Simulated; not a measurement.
# SrBe (built on the sites of a database entry of SrMg): phonons up a ladder of methods, part 2 of 3

Aim: how much do the phonons of SrBe (built on the sites of a database entry of SrMg) hang on the functional and the potentials, and what does each cost?

DFT PBEsol, scalar-relativistic, plane waves, PAW (the session's first sound run).

So far. Step 3 (Relaxing to small forces for the phonons): The forces vanish by symmetry and the pressure is 0.009 GPa, within the tolerances set. The cell now holds 25.28 Å³/atom.

The structure was built from a prototype and need not be the compound's stable phase.

## (4) Phonons at this level, cutoff 420 eV, task phonons by linear response

Phonons at the base level, against which the other rungs are read.

File input.yaml:

```yaml
crystal:
  lattice:
    - [3.6977126845, 0.0, 0.0]
    - [0.0, 3.6977126845, 0.0]
    - [0.0, 0.0, 3.6977126845]
  atoms:
    - { symbol: Sr, position: [0.5, 0.5, 0.5] }
    - { symbol: Be, position: [0.0, 0.0, 0.0] }
kpoints:
  mp_grid: { grid: [12, 12, 12] }
hamiltonian:
  xc: pbesol
scf:
  occupations: { method: methfessel_paxton, width: 0.2 }
output:
  eigenvalues: true
phonons:
  method: dfpt
  qmesh: [2, 2, 2]
  temperatures: { t_max: 1000, t_step: 50 }
  qpath:
    path:
      - [[0.0, 0.0, 0.0], [0.0, 0.5, 0.0], [0.5, 0.5, 0.0], [0.0, 0.0, 0.0], [0.5, 0.5, 0.5], [0.0, 0.5, 0.0]]
      - [[0.5, 0.5, 0.5], [0.5, 0.5, 0.0]]
    npoints: 10
```

The run is started by

```bash
$ dft run input.yaml --threads 8 --pin off --max-ram 14336MiB --backend cpu --events-out ev --progress --plain --runs-dir out
```

Numbers of over 12 decimals in the logs are rounded to 6 here.

The program printed:

```text
[...]
Crystal: 2 atoms, lattice volume = 50.559 Å³
Basis set: ecut = 420 eV, 1021 PW (Γ), exchange–correlation on 50×50×50 points (8 copies of the dense FFT grid, shifted against one another)
Bands: 10, of which v1, the nominal top of the filled ones, is band 6 counted from 1 (5 counted from 0)
Symmetry: 48 space group operations
k-points: 84 of 1728
[...]
SCF iter   1: F=—  HF=-3581.484219 eV  |F-HF|=—  |Δ(HF+E_count)|=         —  Δρ=1.81e-3  dr2=1.67e-3  ethr=1.77e-3  ⟨swp⟩=6.2  Hψ=6579  notcnv=0
[...]
SCF iter   8: F=-3581.484311 eV  HF=-3581.484311 eV  |F-HF|=9.09e-13  |Δ(HF+E_count)|=  1.21e-10  S|Δr|=    0.00e0  Δρ=1.00e-7  dr2=2.67e-12  ethr=1.00e-12  ⟨swp⟩=6.0  Hψ=4334  notcnv=0
SCF 1 converged in 8 iterations: F = -3581.484311 eV  dr2 = 2.67e-12
[...]
SCF iter   1: F=—  HF=-3581.484310 eV  |F-HF|=—  |Δ(HF+E_count)|=         —  Δρ=3.24e-7  dr2=2.06e-11  ethr=9.12e-8  ⟨swp⟩=4.4  Hψ=9895  notcnv=0
eigensolver tolerance schedule: the retry pair's looser diagonalisation over-reported the residual by 532208.71 of it (diagonalisation noise at an unbounded share of the residual, at the tolerance the schedule requests for it); recorded, not acted on — ethr = c·dr2/N_el stays at c = 1.0e-1
[...]
SCF iter   2: F=—  HF=-3581.484311 eV  |F-HF|=—  |Δ(HF+E_count)|=   1.75e-6  S|Δr|=    0.00e0  Δρ=2.26e-7  dr2=7.78e-12  ethr=1.00e-12  ⟨swp⟩=3.7  Hψ=4553  notcnv=0
SCF iter   3: F=-3581.484311 eV  HF=-3581.484311 eV  |F-HF|=4.55e-13  |Δ(HF+E_count)|=  1.36e-12  S|Δr|=    0.00e0  Δρ=1.52e-7  dr2=2.90e-12  ethr=1.00e-12  ⟨swp⟩=1.0  Hψ=2016  notcnv=0
SCF 2 converged in 3 iterations: F = -3581.484311 eV  dr2 = 2.90e-12
phonons: the bands overlap, so this run is a metal and interpolates without the dipole-dipole term. If the crystal is really an insulator or semiconductor, its LO-TO splitting is missing
NSCF: frozen V_eff on 84 k-points
[...]
DFPT response loops at q = (0, 0, 0) (fractional): preconditioner auto → Kerker (q_TF=auto, 2.147 Å⁻¹) (partly filled bands, converged f_vac=0.000); β = 1.00, the filter's whole step (`scf.mixing.beta` (0.50) is not read by the response loops under this deck's `scf.mixing.preconditioner`; to damp them name `kerker` or `kerker_dos`, under which they read `scf.mixing.beta`, and type it under 1.00, their step now; both keys bind the ground state too); Broyden in place of MSR1
[...]
SCF converged after 8 iterations
[...]
Free energy (F): -3581.484311 eV
[...]
Internal energy: -3581.488626 eV  (E = F + TS)
E sigma→0 (E₀):  -3581.485390 eV
Entropy (-TS):   0.004315 eV (2.157 meV/atom)
Fermi energy:    6.416176 eV
[...]
--- Band table (eV; the first three rows and the last of 84) ---
[...]
--- Phonons (Γ-DFPT): 2 representative perturbations + reference (Σ response iterations 6) ---
  ASR residual: 3.177e-4 → 0.000e0 eV/Å²; symmetrization residual: 4.303e-8 eV/Å²
  ASR residual per site (eV/Å²): 3.18e-4 5.24e-5
  Γ frequencies (cm⁻¹): 0.00 0.00 0.00 294.45 294.45 294.45
--- Phonons (arbitrary-q DFPT): 4 irreducible q on the 2×2×2 mesh ---
  q = [0.0000, 0.0000, 0.0000] (star 1, of the zone-centre solve; hermiticity 3.30e-8, symmetrization 4.09e-15): -0.00 -0.00 0.00 294.45 294.45 294.45
  q = [0.0000, 0.0000, -0.5000] (star 3, 4 solved perturbations in 1078 linear systems a pass and spin channel, the states on 343 of 1728 k-point pairs; hermiticity 3.62e-14, symmetrization 1.32e-13): 91.66 91.66 127.71 166.28 296.41 296.41
[...]
q = [-0.5000, -0.5000, -0.5000] (star 1, 2 solved perturbations on 196 of 1728 k-point pairs; hermiticity 8.17e-14, symmetrization 1.09e-13): 129.74 129.74 129.74 134.91 134.91 134.91
  sum rule: each row above includes the acoustic sum rule's correction from the zone centre's row sums; it moved no ω² by more than (1.26 cm⁻¹)²
  mesh force constants: q→R imaginary residual 1.17e-17; ASR residual 3.177e-4 → 0.000e0 eV/Å²; symmetrization residual 3.997e-15 eV/Å²
  interpolated dispersion: 62 rows × 6 modes
  density of states and harmonic sums: on the 18×18×18 q-mesh, interpolated from the force constants of a 2×2×2 supercell (no non-analytic term)
  largest difference from the sums on the solved wave vectors: F 2.14e-2 eV, S 5.36e-5 and C_V 3.23e-5 eV/K
  zero-point energy: 0.059754 eV/cell   skipped modes (ω ≤ 0): 3   left out of the sums: 8.57e-5 of the cell's modes: C_V's classical limit lies that fraction below 3 k_B per atom; for a crystal, a wire or a layer, F and S can be off by more, and a phonons.interpolated_qmesh denser along its periods is the remedy for the sampling
```

Run time: 15 s. Hardware: 8 threads of Arm Neoverse V2, shared host; peak memory 0.72 GiB.

Numbers from this step:

* sum-rule residual before enforcement: 3.18e-4 eV/Å²
* lowest frequency on the path: 0 cm⁻¹
* point group: m-3m
* highest frequency on the path or at a solved wavevector: 308.3 cm⁻¹
* mean frequency: 160.7 cm⁻¹
* Debye temperature (second moment): 335 K
* logarithmic mean frequency: 139.3 cm⁻¹
* highest optical mode at the zone centre (no LO-TO term): 294.4 cm⁻¹
* lowest optical zone-centre mode: 294.4 cm⁻¹
* lowest mode on the q mesh (acoustic modes at Γ apart): 30.76 cm⁻¹
* zero-point energy per atom: 29.88 meV
* heat capacity at 300 K: 23.48 J/(mol atoms K)
* vibrational entropy at 300 K: 35.76 J/(mol atoms K)

Patterns of degenerate modes are one choice out of their space. Modes at Γ, with each element's share of the kinetic energy:

| mode | frequency (cm⁻¹) | symmetry | Sr % | Be % |
| --- | --- | --- | --- | --- |
| 1 | 0.0 | acoustic | 91 | 9 |
| 2 | 0.0 | acoustic | 91 | 9 |
| 3 | 0.0 | acoustic | 91 | 9 |
| 4 | 294.4 | T1u | 9 | 91 |
| 5 | 294.4 | T1u | 9 | 91 |
| 6 | 294.4 | T1u | 9 | 91 |

Displacements in mode 4 (294.4 cm⁻¹), the largest set to 1:
```
Sr1 -0.10 -0.05  0.07
Be2  1.00  0.44 -0.69
```

Interpolated from a 2×2×2 q mesh, rough between the solved points. Phonon branches along the path, in cm⁻¹:

| point | branch 1 | branch 2 | branch 3 | branch 4 | branch 5 | branch 6 |
| --- | --- | --- | --- | --- | --- | --- |
| Γ | 0 | 0 | 0 | 294 | 294 | 294 |
| halfway | 65 | 65 | 74 | 245 | 295 | 295 |
| X | 92 | 92 | 128 | 166 | 296 | 296 |
| halfway | 73 | 86 | 114 | 167 | 233 | 302 |
| M | 31 | 31 | 81 | 171 | 171 | 308 |
| halfway | 62 | 77 | 106 | 231 | 246 | 299 |
| Γ | 0 | 0 | 0 | 294 | 294 | 294 |
| halfway | 88 | 88 | 109 | 230 | 240 | 240 |
| R | 130 | 130 | 130 | 135 | 135 | 135 |
| halfway | 70 | 109 | 116 | 161 | 232 | 237 |
| X | 92 | 92 | 128 | 166 | 296 | 296 |
| jump to R | 130 | 130 | 130 | 135 | 135 | 135 |
| halfway | 79 | 79 | 111 | 162 | 162 | 236 |
| M | 31 | 31 | 81 | 171 | 171 | 308 |

The phonon branches as a text plot (rows in cm⁻¹):

```
    302 |    *******************                         *     **
    289 |****    *              *****                  **
    276 |  *      *            *     **               *       *
    263 |                     *      ***             *
    250 |   *      *         **        *             *
    238 |                               *           *        *
    225 |    *             ***          *
    212 |     *     *                    **        *        *
    199 |            *    ***
    186 |             *  **                *      *        *
    173 |      *    ******                  *                 ***
    161 |       ****                        *    *********  **
    148 |                                    *  **         *
    135 |                                     ****        *
    122 |      *****                        **  *************
    109 |           *     ****          *****    * ***     * *
     96 |     ****            *        * **           ****  * *
     83 |    **   ***********        ** *         *    **    * **
     71 |   **        *    *****       *           ****
     58 |           **  ***  ***    ***                       *
     45 |  *          * *      **   *                          *
     32 | *            *        *  *                            *
     19 |*                       * *
      6 |                         *
         Γ      X      M          Γ            R        X|R     M
```

Acoustic zeros apart, the lowest mode solved is real, 30.8 cm⁻¹.

## (5) Relaxation at the next level, cutoff 420 eV, level LDA, PAW

LDA is the simplest rung. It overbinds, so a smaller cell is to be expected. The cell is relaxed at this level first, starting from the base cell; the level goes from PBEsol, PAW to LDA, PAW.

This step: DFT LDA, scalar-relativistic, plane waves, PAW.

input.yaml, the sections that differ from step 4:

```yaml
hamiltonian:
  xc: lda
output:
  forces: true
  stress: true
  eigenvalues: true
relax:
  adjacent_minimum: "off"
  f_tol: 0.001
  max_steps: 60
  cell: { stress_tol: 0.01 }
# crystal, kpoints, scf: as in step 4
# phonons: removed
```

The program printed:

```text
[...]
Crystal: 2 atoms, lattice volume = 50.559 Å³
Basis set: ecut = 420 eV, 1021 PW (Γ)
Bands: 10, of which v1, the nominal top of the filled ones, is band 6 counted from 1 (5 counted from 0)
Symmetry: 48 space group operations
[...]
k-points: 84 of 1728
[...]
-0.000000       0.000000      -0.002467
  P = ⅓ Tr σ = -0.0025 GPa (-0.025 kbar)
--- Band table (eV; the first three rows and the last of 84) ---
[...]
--- Relaxed structure (4 steps of the walk, 4 accepted, 1 SCFs on fresh bases) ---
[...]
cell:  # Å, volume = 48.3879 Å³
    - [3.644005, 0, 0]
    - [0, 3.644005, 0.0]
    - [0, 0.0, 3.644005]
  atoms:
    - { symbol: Sr, position: [0.5, 0.5, 0.5] }
    - { symbol: Be, position: [0, 0, 0] }
[key lines of the parts left out:]
SCF converged after 5 iterations
Free energy (F): -3531.462769 eV
Fermi energy:    6.657436 eV
```

It took 2.1 s on 8 threads; peak memory 0.35 GiB; 13 s of CPU time.

The steps of the relaxation:

| step | energy less that of the first step (eV) | largest force component (eV/Å) | pressure (GPa) | volume (Å³) |
| --- | --- | --- | --- | --- |
| 1 | 0.0000 | 0.0000 | -1.39 | 50.56 |
| 2 | -0.0095 | 0.0000 | 0.27 | 48.01 |
| 3 | -0.0098 | 0.0000 | -0.02 | 48.41 |
| 4 | -0.0098 | 0.0000 | 0.00 | 48.39 |
| 5* | -0.0097 | 0.0000 | 0.00 | 48.39 |

Relaxation steps marked * repeat the geometry before them on a plane-wave basis chosen anew for their cell, so energy and pressure can jump there.

The run keeps the 48 symmetry operations that it works with, so distortions that break them were not tested.

| conventional cell, symmetrised | before | after | change |
| --- | --- | --- | --- |
| a (Å) | 3.698 | 3.644 | -1.5 % |
| b (Å) | 3.698 | 3.644 | -1.5 % |
| c (Å) | 3.698 | 3.644 | -1.5 % |
| volume (Å³/atom) | 25.28 | 24.19 | -4.3 % |

Final coordinates:

```
Sr Be
1.0
     3.64401    0.00000    0.00000
     0.00000    3.64401    0.00000
     0.00000    0.00000    3.64401
Sr Be
1 1
Cartesian
  1.8220 1.8220 1.8220
  0.0000 0.0000 0.0000
```

Numbers from this step:

```yaml
pressure: -0.002467 GPa
volume_per_atom: 24.19 Å³
```

The volume is 24.19 Å³/atom, -4.3 % against the base level.

The cell shrank by 4.3 % in volume.

## (6) Phonons at this level, cutoff 420 eV, task phonons by linear response (run 2)

Phonons at this level's own cell.

File input.yaml:

```yaml
crystal:
  lattice:
    - [3.6440054341, 0.0, 0.0]
    - [0.0, 3.6440054341, 0.0]
    - [0.0, 0.0, 3.6440054341]
  atoms:
    - { symbol: Sr, position: [0.5, 0.5, 0.5] }
    - { symbol: Be, position: [0.0, 0.0, 0.0] }
kpoints:
  mp_grid: { grid: [12, 12, 12] }
hamiltonian:
  xc: lda
scf:
  occupations: { method: methfessel_paxton, width: 0.2 }
output:
  eigenvalues: true
phonons:
  method: dfpt
  qmesh: [2, 2, 2]
  temperatures: { t_max: 1000, t_step: 50 }
  qpath:
    path:
      - [[0.0, 0.0, 0.0], [0.0, 0.5, 0.0], [0.5, 0.5, 0.0], [0.0, 0.0, 0.0], [0.5, 0.5, 0.5], [0.0, 0.5, 0.0]]
      - [[0.5, 0.5, 0.5], [0.5, 0.5, 0.0]]
    npoints: 10
```

The program printed:

```text
[...]
Crystal: 2 atoms, lattice volume = 48.388 Å³
Basis set: ecut = 420 eV, 949 PW (Γ), exchange–correlation on 50×50×50 points (8 copies of the dense FFT grid, shifted against one another)
Bands: 10, of which v1, the nominal top of the filled ones, is band 6 counted from 1 (5 counted from 0)
Symmetry: 48 space group operations
k-points: 84 of 1728
[...]
interpolated dispersion: 62 rows × 6 modes
[...]
zero-point energy: 0.060842 eV/cell   skipped modes (ω ≤ 0): 8, of them read as no rigid motion or as one in doubt: 5 (5.144e-3 modes/cell left out, lowest -18.87 cm⁻¹)   left out of the sums: 9.43e-4 of the cell's modes: C_V's classical limit lies that fraction below 3 k_B per atom; for a crystal, a wire or a layer, F and S can be off by more, and a phonons.interpolated_qmesh denser along its periods is the remedy for the sampling
[key lines of the parts left out:]
SCF converged after 8 iterations
Free energy (F): -3531.462771 eV
Fermi energy:    6.657436 eV
```

The job ended after 14 s (8 threads; peak memory 0.68 GiB; 99 s of CPU time).

Patterns of degenerate modes are one choice out of their space. Modes at Γ, with each element's share of the kinetic energy:

| mode | frequency (cm⁻¹) | symmetry | Sr % | Be % |
| --- | --- | --- | --- | --- |
| 1 | 0.0 | acoustic | 91 | 9 |
| 2 | 0.0 | acoustic | 91 | 9 |
| 3 | 0.0 | acoustic | 91 | 9 |
| 4 | 305.4 | T1u | 9 | 91 |
| 5 | 305.4 | T1u | 9 | 91 |
| 6 | 305.4 | T1u | 9 | 91 |

The highest optical mode at the zone centre (no LO-TO term) is 305.4 cm⁻¹, +11.0 cm⁻¹ against the base run, at a volume -4.3 % from the base. Acoustic zeros apart, the lowest mode solved is imaginary, 18.9i cm⁻¹, so the energy falls along it.

## (7) Relaxation at the next level, cutoff 420 eV, level PBE, PAW

PBE is the common GGA; it tends to give cells a little large. The cell is relaxed at this level first, starting from the base cell; the level goes from PBEsol, PAW to PBE, PAW.

This step: DFT PBE, scalar-relativistic, plane waves, PAW.

input.yaml, the sections that differ from step 6:

```yaml
crystal:
  lattice:
    - [3.6977126845, 0.0, 0.0]
    - [0.0, 3.6977126845, 0.0]
    - [0.0, 0.0, 3.6977126845]
  atoms:
    - { symbol: Sr, position: [0.5, 0.5, 0.5] }
    - { symbol: Be, position: [0.0, 0.0, 0.0] }
hamiltonian:
  xc: pbe
output:
  forces: true
  stress: true
  eigenvalues: true
relax:
  adjacent_minimum: "off"
  f_tol: 0.001
  max_steps: 60
  cell: { stress_tol: 0.01 }
# kpoints, scf: as in step 6
# phonons: removed
```

The program printed:

```text
[...]
Crystal: 2 atoms, lattice volume = 50.559 Å³
Basis set: ecut = 420 eV, 1021 PW (Γ), exchange–correlation on 50×50×50 points (8 copies of the dense FFT grid, shifted against one another)
Bands: 10, of which v1, the nominal top of the filled ones, is band 6 counted from 1 (5 counted from 0)
Symmetry: 48 space group operations
[...]
k-points: 84 of 1728
[...]
-0.000000      -0.000000       0.001634
  P = ⅓ Tr σ = 0.0016 GPa (0.016 kbar)
--- Band table (eV; the first three rows and the last of 84) ---
[...]
--- Relaxed structure (4 steps of the walk, 4 accepted, 1 SCFs on fresh bases) ---
[...]
cell:  # Å, volume = 52.7404 Å³
    - [3.750143, 0, 0]
    - [0, 3.750143, 0]
    - [0, 0, 3.750143]
  atoms:
    - { symbol: Sr, position: [0.5, 0.5, 0.5] }
    - { symbol: Be, position: [0, 0, 0] }
[key lines of the parts left out:]
SCF converged after 5 iterations
Free energy (F): -3635.874146 eV
Fermi energy:    6.145260 eV
```

Elapsed: 2 s, on 8 threads; peak memory 0.38 GiB; 13 s of CPU time.

Step by step:

| step | energy less that of the first step (eV) | largest force component (eV/Å) | pressure (GPa) | volume (Å³) |
| --- | --- | --- | --- | --- |
| 1 | 0.0000 | 0.0000 | 1.33 | 50.56 |
| 2 | -0.0084 | 0.0000 | -0.19 | 53.08 |
| 3 | -0.0086 | 0.0000 | -0.01 | 52.76 |
| 4 | -0.0086 | 0.0000 | 0.00 | 52.74 |
| 5* | -0.0088 | 0.0000 | 0.00 | 52.74 |

Relaxation steps marked * repeat the geometry before them on a plane-wave basis chosen anew for their cell, so energy and pressure can jump there.

Forces are held to the 48 operations that the run works with; a distortion that breaks them can't arise in this run.

| conventional cell, symmetrised | before | after | change |
| --- | --- | --- | --- |
| a (Å) | 3.698 | 3.750 | +1.4 % |
| b (Å) | 3.698 | 3.750 | +1.4 % |
| c (Å) | 3.698 | 3.750 | +1.4 % |
| volume (Å³/atom) | 25.28 | 26.37 | +4.3 % |

The relaxed structure:

```cif
data_structure
_symmetry_space_group_name_H-M 'P 1'
_symmetry_Int_Tables_number 1
_cell_length_a 3.7501
_cell_length_b 3.7501
_cell_length_c 3.7501
_cell_angle_alpha 90.000
_cell_angle_beta 90.000
_cell_angle_gamma 90.000
_cell_volume 52.74
loop_
_atom_site_label
_atom_site_type_symbol
_atom_site_fract_x
_atom_site_fract_y
_atom_site_fract_z
_atom_site_occupancy
Sr1 Sr 0.50000 0.50000 0.50000 1
Be2 Be 0.00000 0.00000 0.00000 1
```

The volume is 26.37 Å³/atom, +4.3 % against the base level.

## (8) Phonons at this level, cutoff 420 eV, task phonons by linear response (run 3)

Phonons at this level's own cell.

File input.yaml:

```yaml
crystal:
  lattice:
    - [3.7501430911, 0.0, 0.0]
    - [0.0, 3.7501430911, 0.0]
    - [0.0, 0.0, 3.7501430911]
  atoms:
    - { symbol: Sr, position: [0.5, 0.5, 0.5] }
    - { symbol: Be, position: [0.0, 0.0, 0.0] }
kpoints:
  mp_grid: { grid: [12, 12, 12] }
hamiltonian:
  xc: pbe
scf:
  occupations: { method: methfessel_paxton, width: 0.2 }
output:
  eigenvalues: true
phonons:
  method: dfpt
  qmesh: [2, 2, 2]
  temperatures: { t_max: 1000, t_step: 50 }
  qpath:
    path:
      - [[0.0, 0.0, 0.0], [0.0, 0.5, 0.0], [0.5, 0.5, 0.0], [0.0, 0.0, 0.0], [0.5, 0.5, 0.5], [0.0, 0.5, 0.0]]
      - [[0.5, 0.5, 0.5], [0.5, 0.5, 0.0]]
    npoints: 10
```

The program printed:

```text
[...]
Crystal: 2 atoms, lattice volume = 52.740 Å³
Basis set: ecut = 420 eV, 1021 PW (Γ), exchange–correlation on 54×54×54 points (8 copies of the dense FFT grid, shifted against one another)
Bands: 10, of which v1, the nominal top of the filled ones, is band 6 counted from 1 (5 counted from 0)
Symmetry: 48 space group operations
k-points: 84 of 1728
[...]
Entropy (-TS):   0.003887 eV (1.944 meV/atom)
Fermi energy:    6.145260 eV
[...]
--- Band table (eV; the first three rows and the last of 84) ---
[...]
ASR residual: 4.932e-4 → 0.000e0 eV/Å²; symmetrization residual: 2.917e-7 eV/Å²
  ASR residual per site (eV/Å²): 4.93e-4 3.13e-5
  Γ frequencies (cm⁻¹): 0.00 0.00 0.00 279.03 279.03 279.03
--- Phonons (arbitrary-q DFPT): 4 irreducible q on the 2×2×2 mesh ---
[...]
interpolated dispersion: 62 rows × 6 modes
[...]
[key lines of the parts left out:]
SCF converged after 8 iterations
Free energy (F): -3635.874146 eV
```

It took 15 s on 8 threads; peak memory 0.73 GiB.

Patterns of degenerate modes are one choice out of their space. The modes at Γ (shares of kinetic energy by element, %):

| mode | frequency (cm⁻¹) | symmetry | Sr % | Be % |
| --- | --- | --- | --- | --- |
| 1 | 0.0 | acoustic | 91 | 9 |
| 2 | 0.0 | acoustic | 91 | 9 |
| 3 | 0.0 | acoustic | 91 | 9 |
| 4 | 279.0 | T1u | 9 | 91 |
| 5 | 279.0 | T1u | 9 | 91 |
| 6 | 279.0 | T1u | 9 | 91 |

The highest optical mode at the zone centre (no LO-TO term) is 279.0 cm⁻¹, -15.4 cm⁻¹ against the base run, at a volume +4.3 % from the base. Acoustic zeros apart, the lowest mode solved is real, 44.1 cm⁻¹.

(Continued in part 3 of 3.)

[Logs are printed without paths, hosts, clocks, repeated set-up lines and the standing remarks that a program may print on its own settings, such as how far it seeks lower states.]

[Hosts, paths, dates, database ids (printed as entryN), source tags and the programs' standing remarks are cut or masked in the printed files.]
